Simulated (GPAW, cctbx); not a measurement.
## ZnCd3Te4: the scripts behind a bonding study

Short scripts, each with its output. The cell is our own: ordered zincblende alloy in the eight-atom cube, 3 of 4 Zn sites given to Cd.

**1. Build the all-electron density and subtract free atoms**

```text
cell
1.0
     6.490074080    0.000000000    0.000000000
     0.000000000    6.490074080    0.000000000
     0.000000000    0.000000000    6.490074080
Te Cd Zn
4 3 1
Direct
0.260199340 0.260199340 0.739800660
0.260199340 0.739800660 0.260199340
0.739800660 0.260199340 0.260199340
0.739800660 0.739800660 0.739800660
0.000000000 0.000000000 0.500000000
0.000000000 0.500000000 0.000000000
0.500000000 0.000000000 0.000000000
0.500000000 0.500000000 0.500000000
```

```python
import numpy as np
from ase.io import read
from ase.units import Bohr
from gpaw import GPAW, PW, FermiDirac
from gpaw.calculator import GPAW as OldGPAW
from gpaw.mpi import serial_comm, world
from scipy.special import erfc
from scipy.spatial import cKDTree

atoms = read("cell.vasp")
atoms.calc = GPAW(mode=PW(600), xc="PBE", kpts={"size": (4, 4, 4), "gamma": True},
                 occupations=FermiDirac(0.02), maxiter=160, symmetry={"tolerance": 1e-5}, txt="scf.txt")
atoms.get_potential_energy()
rho = atoms.calc.get_all_electron_density(gridrefinement=2)
moments = atoms.get_magnetic_moments() if atoms.calc.get_number_of_spins() == 2 else np.zeros(len(atoms))
total = atoms.get_magnetic_moment() if moments.any() else 0.0
if world.rank == 0:
    free = OldGPAW(mode=PW(600), xc="PBE", txt=None, communicator=serial_comm)
    neutral = atoms.copy()
    neutral.set_initial_magnetic_moments(None)
    free.initialize(neutral)
    free.set_positions(neutral)
    drho = rho - free.get_all_electron_density(gridrefinement=2)
    # GPAW starts from confined atoms: exchange their smooth part for that of the datasets' free atoms
    h = np.stack(np.meshgrid(*[np.fft.fftfreq(n, 1 / n) for n in drho.shape], indexing="ij"), -1)
    gabs = np.linalg.norm(h @ atoms.cell.reciprocal(), axis=-1)
    tails = np.fft.fftn(free.get_pseudo_density(gridrefinement=2))
    g, form, v0 = np.linspace(0, gabs.max(), 1500), {}, 0
    for e in set(atoms.symbols):
        idx = atoms.symbols.search(e)
        d = free.setups[idx[0]].data
        r, w = d.rgd.r_g * Bohr, d.rgd.r_g**2 * d.rgd.dr_g
        j0 = np.sinc(2 * g[:, None] * r)
        smooth = sum(f * p**2 for f, p in zip(d.f_j, d.phit_jg)) + np.sqrt(4 * np.pi) * d.nct_g
        full = sum(f * p**2 for f, p in zip(d.f_j, d.phi_jg)) + np.sqrt(4 * np.pi) * d.nc_g
        phase = sum(np.exp(-2j * np.pi * h @ s) for s in atoms.get_scaled_positions()[idx])
        tails -= np.interp(gabs, g, j0 @ (smooth * w)) * phase * drho.size / atoms.get_volume()
        form[e] = j0 @ (full * w)
        v0 += 2 * np.pi / 3 * 14.3996 * (full * w * r**2).sum() * len(idx)  # V A^3
    tails *= 0.5 * erfc((gabs - 1.8) / 0.25)  # the tails differ at long wavelengths alone
    drho += np.fft.ifftn(tails).real  # crystal minus superposed spherical free atoms
    np.save("drho.npy", drho)
    dv = atoms.get_volume() / drho.size
    print("grid", drho.shape, " electrons %.3f" % (rho.sum() * dv), " moved by bonding %.3f e" % (abs(drho).sum() * dv / 2))
    pts = np.indices(drho.shape).reshape(3, -1).T / drho.shape @ atoms.cell
    shifts = (np.indices((3, 3, 3)).reshape(3, -1).T - 1) @ atoms.cell
    images = (atoms.positions[None] + shifts[:, None]).reshape(-1, 3)
    dist, idx = cKDTree(images).query(pts, k=4)
    out = drho.ravel()[dist[:, 0] > 0.5]
    print("deformation density beyond 0.5 A of the nuclei: max %.3f, min %.3f e/A^3" % (out.max(), out.min()))
    tie = dist < dist[:, :1] + 1e-4
    q = -np.bincount((idx % len(atoms))[tie], (drho.ravel()[:, None] / tie.sum(1, keepdims=True) * tie)[tie], len(atoms)) * dv
    print("atom        x       y       z   Voronoi charge  moment")
    for a, s, c, m in zip(atoms, atoms.get_scaled_positions(), q, moments):
        print("%-2s%-3d %7.4f %7.4f %7.4f %10.3f %10.2f" % (a.symbol, a.index + 1, *s, c, m))
    np.savez("free.npz", g=g, **form)
    print("mean inner potential of superposed free atoms %.3f V" % (v0 / atoms.get_volume()))
    print("total magnetic moment %.3f muB" % total)
```

```console
$ OMP_NUM_THREADS=1 mpirun -n 4 gpaw python run.py > gpaw.log
```

```text
grid (80, 80, 80)  electrons 382.000  moved by bonding 1.593 e
deformation density beyond 0.5 A of the nuclei: max 0.086, min -0.066 e/A^3
atom        x       y       z   Voronoi charge  moment
Te1    0.2602  0.2602  0.7398     -0.209       0.00
Te2    0.2602  0.7398  0.2602     -0.209       0.00
Te3    0.7398  0.2602  0.2602     -0.209       0.00
Te4    0.7398  0.7398  0.7398     -0.209       0.00
Cd5    0.0000  0.0000  0.5000      0.225       0.00
Cd6    0.0000  0.5000  0.0000      0.225       0.00
Cd7    0.5000  0.0000  0.0000      0.225       0.00
Zn8    0.5000  0.5000  0.5000      0.162       0.00
mean inner potential of superposed free atoms 13.395 V
total magnetic moment 0.000 muB
```

Time: 34 s on 4 cores of Arm Neoverse V2 (shared host), peak memory 1 GiB.

**2. Fourier-transform the difference**

```python
from cctbx import adptbx, crystal, miller, xray
from cctbx.eltbx import tiny_pse
import numpy as np

cs = crystal.symmetry(unit_cell=(6.4901, 6.4901, 6.4901, 90, 90, 90), space_group_symbol='Hall: P -4 2 3')  # P-43m
atoms = [  # label, site, U (iso, or U11 U22 U33 U12 U13 U23 in A^2), occupancy
    ("Te1", (0.2602, 0.2602, 0.7398), 0.0000, 1),
    ("Cd1", (0, 0, 0.5), 0.0000, 1),
    ("Zn1", (0.5, 0.5, 0.5), 0.0000, 1),
]
xs = xray.structure(crystal_symmetry=cs)
for label, site, u, occ in atoms:
    u = adptbx.u_cif_as_u_star(cs.unit_cell(), u) if isinstance(u, tuple) else u
    xs.add_scatterer(xray.scatterer(label, site=site, u=u, occupancy=occ))
xs.scattering_type_registry(table="wk1995")
drho = np.load("drho.npy")
T = np.array([[1, 0, 0], [0, 1, 0], [0, 0, 1]])  # conventional axes in terms of the primitive ones
dF = np.fft.ifftn(drho) * 273.36881  # electrons a conventional cell, indexed by primitive hkl
ms = miller.build_set(cs, anomalous_flag=False, d_min=0.9).sort("resolution")
iam = ms.structure_factors_from_scatterers(xs, algorithm="direct").f_calc()
p1 = xs.expand_to_p1()
z = np.array([tiny_pse.table(sc.scattering_type).atomic_number() for sc in p1.scatterers()])
x = np.array(p1.sites_frac())
free = np.load("free.npz")
print("static structure factors of the conventional cell: F in electrons, V (Mott-Bethe) in volts")
print("   h  k  l      d  |F| table  |F| free   |F| DFT   change   |V| free  |V| DFT  change %")
for h, d, table in list(zip(ms.indices(), ms.d_spacings().data(), iam.data()))[:26]:
    df = dF[tuple(np.rint(np.linalg.solve(T, h)).astype(int))]
    phase = np.exp(2j * np.pi * x @ h)
    f = sum(np.interp(1 / d, free["g"], free[sc.scattering_type]) * p for sc, p in zip(p1.scatterers(), phase))
    fz = (z * phase).sum()
    c = 14.3996 * d * d / (np.pi * cs.unit_cell().volume())
    v0, v1 = abs(fz - f) * c, abs(fz - f - df) * c
    print("%4d%3d%3d %7.4f %9.3f %9.3f %9.3f %8.3f %9.3f %8.3f %8s" % (h + (d, abs(table), abs(f), abs(f + df), abs(f + df) - abs(f), v0, v1, "%.1f" % (100 * (v1 / v0 - 1)) if v0 > 0.02 else "-")))
```

```console
$ python run.py
```

```text
static structure factors of the conventional cell: F in electrons, V (Mott-Bethe) in volts
   h  k  l      d  |F| table  |F| free   |F| DFT   change   |V| free  |V| DFT  change %
   0  1  0  6.4901     4.582     4.599     4.541   -0.057     0.057    0.097     71.5
   0  1  1  4.5892    15.905    15.923    15.920   -0.002     0.432    0.433      0.2
   1  1  1  3.7471   239.921   240.047   240.257    0.210     7.114    7.060     -0.8
   0  2  0  3.2450    25.840    25.974    26.544    0.570     1.116    1.015     -9.0
   0  2  1  2.9025    26.321    26.342    26.352    0.009     0.688    0.686     -0.2
   1  2  1  2.6496    26.609    26.634    26.606   -0.028     0.691    0.694      0.5
   0  2  2  2.2946   296.753   296.595   296.235   -0.360     7.239    7.271      0.4
   1  2  2  2.1634     4.695     4.738     4.778    0.040     0.096    0.094     -2.6
   0  3  0  2.1634    44.332    44.406    44.397   -0.009     1.047    1.047      0.1
   0  3  1  2.0523    15.568    15.636    15.678    0.042     0.347    0.344     -0.9
   1  3  1  1.9568   198.121   197.970   197.577   -0.393     4.465    4.490      0.6
   2  2  2  1.8735    20.427    20.790    20.598   -0.192     0.479    0.493      2.9
   0  3  2  1.8000    15.268    15.190    15.128   -0.063     0.338    0.342      1.0
   1  3  2  1.7346    21.388    21.436    21.454    0.018     0.447    0.446     -0.2
   0  4  0  1.6225   256.936   256.666   256.560   -0.106     5.232    5.237      0.1
   2  3  2  1.5741    38.748    38.835    38.880    0.045     0.763    0.761     -0.2
   0  4  1  1.5741     3.488     3.578     3.623    0.045     0.064    0.062     -2.9
   1  4  1  1.5297    36.949    36.972    36.977    0.005     0.718    0.717     -0.0
   0  3  3  1.5297     6.983     7.072     7.101    0.029     0.131    0.130     -0.9
   1  3  3  1.4889   174.505   174.342   174.597    0.255     3.385    3.376     -0.3
   0  4  2  1.4512    17.999    18.166    17.979   -0.187     0.261    0.267      2.5
   1  4  2  1.4163    20.368    20.447    20.465    0.018     0.372    0.371     -0.2
   2  3  3  1.3837    23.104    23.158    23.182    0.024     0.418    0.417     -0.2
   2  4  2  1.3248   229.905   229.745   229.996    0.251     4.184    4.176     -0.2
   0  4  3  1.2980    34.950    35.020    35.045    0.025     0.605    0.605     -0.1
   0  5  0  1.2980    29.181    29.093    29.072   -0.021     0.520    0.521      0.1
```

Time: 0.29 s on 1 core of Arm Neoverse V2 (shared host), peak memory 0.09 GiB.

[Outputs are excerpts: Python notices, other lines and further rows are left out; steps that failed or that the build refused (PBEsol, TPSS) are not shown.]

[Logs are printed without paths, hosts, clocks, repeated set-up lines and the standing remarks that a program may print on its own settings, such as how far it seeks lower states.]
